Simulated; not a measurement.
Records of electronic-structure calculations.

```
! title: Stack of 1T-TaSSe under 1T-TaSe2, unshifted in a perpendicular field
! method: plane-wave DFT, PBE-D3(BJ), built-in PAW (and 2 further levels or steps)
! program: unnamed code
! settings of one run: cutoff 420 eV, 18×18×1 k-mesh, smearing width 0.05 eV, 2 layers, stack of 1T-TaSSe under 1T-TaSe2, unshifted, PAW set soft 2
! cost: 8 runs, 8.3 min in all on 4 threads of Arm Neoverse V2, shared host (the runs of this entry)
! notes: The program’s warnings: xc potential rough in thin density. There is no gap over 0.03 eV, with or without the field. The first relaxation ran with spin and lost its moment, and the later runs have none; other magnetic states were not tried. Spin-orbit coupling is left out, which matters for the bands of elements this heavy.
! gap without field: none
! work function, upper face: 4.71 eV
! step between the vacuum levels: 0.0289 eV
! equivalent conductor thickness, atoms held: 11.5 Å
CELL_PARAMETERS angstrom
3.41326 0.00000 0.00000
-1.70663 2.95597 0.00000
0.00000 0.00000 27.31517
ATOMIC_POSITIONS crystal
Se 0.66667 0.33333 0.32949
Ta 0.00000 0.00000 0.39177
S 0.33333 0.66667 0.44638
Se 0.66667 0.33333 0.54727
Ta 0.00000 0.00000 0.60860
Se 0.33333 0.66667 0.67051
```

[Logs are printed without paths, hosts, clocks, repeated set-up lines and the standing remarks that a program may print on its own settings, such as how far it seeks lower states.]

[Hosts, paths, dates, database ids (printed as entryN), source tags and the programs' standing remarks are cut or masked in the printed files.]

[Maps of the electrostatic potential energy from the program leave out the sawtooth potential of an applied field or a dipole correction, so their vacuum need not be flat; planar profiles and work functions include it.]
